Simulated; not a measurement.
# Se_N (+1) in a 54-atom cell of GaN (F-43m), part 2 of 2

Wanted: the geometry of Se_N at charge +1 in GaN (F-43m), and the states that it brings. We take a cell of 54 host atoms with 1 N taken out and 1 Se put in.

Plane-wave PAW DFT, r2SCAN; relaxation and single points of a defect supercell at fixed charge in a uniform background.

So far: Starting point; Geometry, r2SCAN.

## Step 3: Single point on the relaxed structure

Level of this step: plane-wave PAW DFT, r2SCAN; single point of a charged defect supercell on the structure relaxed with r2SCAN; PAW set soft_1.

This run also reports how far each state near the gap is spread.

Contents of qp1.point/input.yaml:

```yaml
crystal:
  checkpoint: "../qp1.relax.run"
  host: checkpoint
total_charge: 1
basis:
  ecutwfc: 500
  xc_grid: 2
hamiltonian:
  xc: r2scan
  pseudopotentials: { kind: paw, paw: { folder: soft_1 } }
kpoints:
  mp_grid: { grid: [2, 2, 2], shift: [0.5, 0.5, 0.5] }
scf:
  occupations: { method: fixed }
  max_iter: 60
output:
  forces: true
  eigenvalues: true
  charged_corrections:
    epsilon: 6.0
    static_epsilon: 10.56
    defect_position: [0.416667, 0.416667, 0.416667]
  eigenstates: { localisation: true }
  populations: true
  band_densities: [{ bands: [v1, v1] }, { bands: [c1, c1] }]
  write_density: true
  write_potential: true
  volumetric_format: npy
  elf: true
checkpoint:
  read: "../qp1.relax.run"
  write: "../qp1.point.run"
  compress: false
  write_wavefunctions: false
  write_every: 100000
```

Run with:

```sh
$ dft run input.yaml --threads 8 --pin off --max-ram 15073MiB --backend cpu --events-out ev --progress --plain --runs-dir out
```

Numbers of over 12 decimals in the logs are rounded to 6 here.

The log of the run:

```text
[...]
Warning: at least one further symmetry operation maps every atom of the structure, as the run holds it, onto an atom to within 2.14e-5 (fractional), and is not used: no operation is sought that the atoms, as the run holds them, miss by more than 2.00e-5, [...]
crystal.checkpoint: the structure is that of <dir>, a `relax` run, at its step 5: its result, under r2scan at a charge of 1 e; 54 atoms read, 0 with a starting moment; crystal.structure_sha256 for this input is
[...]
Crystal: 54 atoms, lattice volume = 614.353 Å³
Basis set: ecut = 500 eV, 15593 PW (Γ), exchange–correlation on 144×144×144 points (8 copies of the dense FFT grid, shifted against one another)
Bands: 302, of which v1, the nominal top of the filled ones, is band 248 counted from 1 (247 counted from 0)
Symmetry: 1 space group operations
[...]
k-points: 4 of 8 (time reversal used)
[...]
Stability of the state it starts from, as read at its close in the unpolarized treatment: not read negative (Ritz values of 1 − χ₀K, real part plus size of imaginary part, from 1.2 to 1.7, by its mixing steps under no symmetry)
[...]
SCF iter   1: F=—  HF=-117864.314769 eV  |F-HF|=—  |Δ(HF+E_count)|=         —  Δρ=1.07e-6  dr2=1.17e-8  dr2_τ=5.49e-10  ethr=7.48e-12  ⟨swp⟩=3.0  Hψ=2987  notcnv=0
[...]
SCF iter   2: F=-117864.314769 eV  HF=-117864.314769 eV  |F-HF|=7.28e-11  |Δ(HF+E_count)|=  8.73e-10  Δρ=7.49e-7  dr2=5.75e-9  dr2_τ=6.96e-11  ethr=2.37e-12  ⟨swp⟩=6.0  Hψ=5849  notcnv=0
SCF 1 converged in 2 iterations: F = -117864.314769 eV  dr2 = 5.75e-9
[...]
SCF converged after 2 iterations
Free energy (F): -117864.314769 eV
[...]
Internal energy: -117864.314769 eV  (E = F + TS)
E sigma→0 (E₀):  -117864.314769 eV
Fermi energy:    9.733623 eV
[...]
--- Forces (eV/Å), atoms counted from 1 ---
  atom   1  Ga     0.00015684    -0.00000153     0.00020998
  atom   2  N     -0.00134120    -0.00092775    -0.00088394
  [... 24 atoms left out ...]
  atom  27  Ga    -0.00708749    -0.00649418    -0.00707261
  atom  28  Se    -0.00107885     0.00038642     0.00057608
  atom  29  Ga     0.00727545     0.00697511    -0.00755601
  atom  30  N     -0.00555753    -0.00525484     0.00020020
  [... 2 atoms left out ...]
  atom  33  Ga     0.00704556    -0.00704570     0.00641710
  atom  34  N     -0.00515640    -0.00031429    -0.00541197
  [... 5 atoms left out ...]
  atom  40  N      0.00572923    -0.00524282    -0.00016162
  [... 3 atoms left out ...]
  atom  44  N      0.00527716    -0.00018377    -0.00495776
  atom  45  Ga    -0.00651090     0.00660940     0.00673219
  atom  46  N      0.00025965    -0.00521735    -0.00487413
  [... 8 atoms left out ...]
  max |Σ_I F_I| component: 2.68e-3 eV/Å
--- Charged-cell corrections in eV (Makov–Payne, q = +1.000 e, ε = 6.000 of the electrons, 10.560 with the ions) ---
[...]
E_corr1          = +0.407697  (monopole, q²α_M/2εL)
  F Makov-Payne    = n/a  (the rows are of the electrons' constant alone; dft place-levels tells what screens the charge)
[...]
--- Band table (eV) ---
[...]
[... further k-points left out ...]
--- Löwdin populations: 54 sites ---
  site symbol       q [e]
     0     Ga     12.1496
     1      N      5.7969
  [... 24 atoms left out ...]
    26     Ga     12.2657
    27     Se     15.9392
    28     Ga     12.2656
    29      N      5.8001
  [... 2 atoms left out ...]
    32     Ga     12.2655
    33      N      5.8001
  [... 5 atoms left out ...]
    39      N      5.8003
  [... 3 atoms left out ...]
    43      N      5.8003
    44     Ga     12.2655
    45      N      5.8001
  [... 8 atoms left out ...]
  spilling = 0.001632 (of n_electrons = 496.000000)
--- Band densities, each state counted as filled ---
  window                                       electrons  max residual (eV)  cut levels
  bands: [v1, v1]                               2.000000             3.0e-9           1
  bands: [c1, c1]                               2.000000             9.7e-6           0
```

Elapsed: 31 s, on 8 threads of Intel Xeon Platinum 8259CL at 2.50GHz (Skylake/Cascade Lake), shared host; peak memory 4.6 GiB.

From eigenstates.tsv, first k-point; energies on the run's zero. The participation number counts the atoms that a state is spread over, of 54; bands count from 0.

```
spin  band  energy (eV)  occupation  participation  largest share on  share
both   242        9.043        2.00           29.3               N18   0.07
both   243        9.043        2.00           29.3               N42   0.08
both   244        9.296        2.00           29.9              Se28   0.08
both   245        9.296        2.00           29.9              Se28   0.08
both   246        9.734        2.00           33.6              Se28   0.05
both   247        9.734        2.00           33.6               N40   0.05
both   248       12.594        0.00           52.6                N2   0.03
both   249       14.038        0.00           40.6              Ga27   0.08
both   250       14.200        0.00           38.0              Ga33   0.07
both   251       14.200        0.00           38.0              Ga45   0.08
both   252       14.391        0.00           48.1              Ga27   0.05
```

Under r2SCAN at the first k-point of a 2×2×2 shifted mesh, the highest filled state is spread over 34 of 54 atoms, and the lowest empty one, 2.86 eV above it, is spread over 53 of 54 atoms.

Löwdin populations of the atoms near the centre, and their excess over far atoms of the same element, which can also hold differences between inequivalent host sites (the log counts sites from 0):

| atom | distance from the centre (Å) | electrons | excess |
| --- | --- | --- | --- |
| Se28 | 0.01 | 15.939 | - |
| Ga45 | 2.27 | 12.266 | 0.110 |
| Ga29 | 2.28 | 12.266 | 0.110 |
| Ga33 | 2.28 | 12.266 | 0.110 |
| Ga27 | 2.28 | 12.266 | 0.111 |
| N46 | 3.22 | 5.800 | 0.003 |
| N44 | 3.22 | 5.800 | 0.003 |
| N30 | 3.22 | 5.800 | 0.003 |

Smooth density of the highest filled band in the ac plane at fractional y = 0.417, through the centre, with atoms of N and Se within 0.45 Å of it.

Ten even steps from '_' (-1.41 × 1e-2 Å⁻³) to '@' (9.11 × 1e-2 Å⁻³), each cell a mean:
```
..........................................::::::......
......................................................
::....................................................
----..............::::::............::::............::
++%%--............--++==::..........--==::..........::
--**==--::..........--==::..........::==--::..........
....++@@==::........::==**--............--++--........
....::==--::..........::----............::--::::......
........::............................................
......................................................
................::::::................................
::::..........::------::............::::..............
--==::..........::--::::............--==::..........::
--++----..........::..__..::........::++==--::........
..::--++--................--::........::::**==::......
......::::............::--==--::..........::--::......
........................::::::::......................
......................................................
......................................................
::::..............::::..............::::..............
--==::............--==--..........::==##==............
::==--::..........::====::..........--##++::..........
....--++--..........::==++::............==@@++::......
......--::::..........::==--............::++++::......
```
Columns run along a (9.5 Å), rows up along c (9.5 Å). Atoms in or near the plane, at fractional coordinates: N at (0.08, 0.08), N at (0.08, 0.42), N at (0.08, 0.75), N at (0.42, 0.08), Se at (0.42, 0.42), N at (0.42, 0.75), N at (0.75, 0.08), N at (0.75, 0.42), N at (0.75, 0.75).

Smooth density of the lowest empty band in the ac plane at fractional y = 0.417, through the centre, with atoms of N and Se within 0.45 Å of it.

Ten even steps from '0' (-0.001 Å⁻³) to '9' (0.051 Å⁻³), each cell a mean:
```
000000000000000011110000000
000000000000000001110000000
000000000000000000000000000
010001100010000000000000000
144100100243100000253100000
137610000176200000267410000
014620000035410010026720010
101210000001100111001310011
110000000000000011100000011
110000000000000011110000011
000000000000000000000000000
000000000000000000000000000
122100000000000000122100000
136410000000000000156310000
037720000000000000037620000
001210000000000000001210000
000000000000000000000000000
000000110000000000001000000
000001100000000000000111000
110001100010000000010001000
265100000253100000244100000
279610000278300000148610000
036830000034310010013520000
001220000001100111101110000
```
Columns run along a (9.5 Å), rows up along c (9.5 Å). Atoms in or near the plane, at fractional coordinates: N at (0.08, 0.08), N at (0.08, 0.42), N at (0.08, 0.75), N at (0.42, 0.08), Se at (0.42, 0.42), N at (0.42, 0.75), N at (0.75, 0.08), N at (0.75, 0.42), N at (0.75, 0.75).

ELF in the ac plane at fractional y = 0.417, through the centre, with atoms of N and Se within 0.45 Å of it. It is the smooth field of the valence electrons, not physical close to the nuclei.

Ten even steps from '0' (0.04) to '9' (0.82), each cell a mean:
```
125775211126885211125786211
211222112211232111211232112
432100023443100013332100023
998510036998610037998510037
978862137978962037988961038
941694125951695126951695126
895696222796697213895597213
379996222269997211379997311
125764222224675211125775211
211111123321111111211222111
332100158886200013332100023
998510269999840027998510037
988951168755884027988972038
941794158820488315961696127
884696227972289622795597213
379996223798789732269997311
125774222268888632224675211
211222122223555322222222111
332100122332000012332100013
998510036897410026887510037
988961037989851027998861037
951695126952795126961695126
895597213884597212894497212
379997211379997211379997311
```
Columns run along a (9.5 Å), rows up along c (9.5 Å). Atoms in or near the plane, at fractional coordinates: N at (0.08, 0.08), N at (0.08, 0.42), N at (0.08, 0.75), N at (0.42, 0.08), Se at (0.42, 0.42), N at (0.42, 0.75), N at (0.75, 0.08), N at (0.75, 0.42), N at (0.75, 0.75).

## Step 4: Outcome

| Item | Value |
| --- | --- |
| charge | +1 |
| total moment | none, the run has no spin polarisation |
| energy gained in the first finished relaxation of this state as set up | 7.98 eV, from the randomly displaced start |
| largest displacement from the ideal sites | 0.33 Å |
| neighbours of Se28 | Ga 2.28, Ga 2.28, Ga 2.28, Ga 2.28, N 3.23, N 3.23, N 3.23, N 3.23, N 3.23, N 3.23, N 3.23, N 3.23, N 3.23, N 3.23 Å |
| move of Se28 off its site | 0.00 Å |
| highest filled state at the first k-point | spread over 34 of 54 atoms |
| lowest empty state at the first k-point | 2.86 eV above it, spread over 53 of 54 atoms |

What this shows: At charge +1 the cell relaxes by 7.98 eV from its start (a figure that depends in part on that start) in its first finished relaxation; after the last one (r2SCAN) atoms stand up to 0.33 Å from the ideal sites; at the first k-point the highest filled state is spread over 34 of 54 atoms and the lowest empty one lies 2.86 eV above it. The energy fell by 7.978 eV from the randomly displaced start; against the sites as typed, Ga27 ends farthest off, by 0.33 Å, once the mean shift is taken out. Keep in mind: r2SCAN makes the gap too small and tends to spread out bound carriers.

[Logs are printed without paths, hosts, clocks, repeated set-up lines and the standing remarks that a program may print on its own settings, such as how far it seeks lower states.]

[Hosts, paths, dates, database ids (printed as entryN), source tags and the programs' standing remarks are cut or masked in the printed files.]

[A defect's name tells the site on which it was built; relaxed atoms can leave that site.]

[For some hosts the program warned that the k-mesh of the response run may be too coarse for force constants and the static dielectric constant; such warnings are not shown here.]
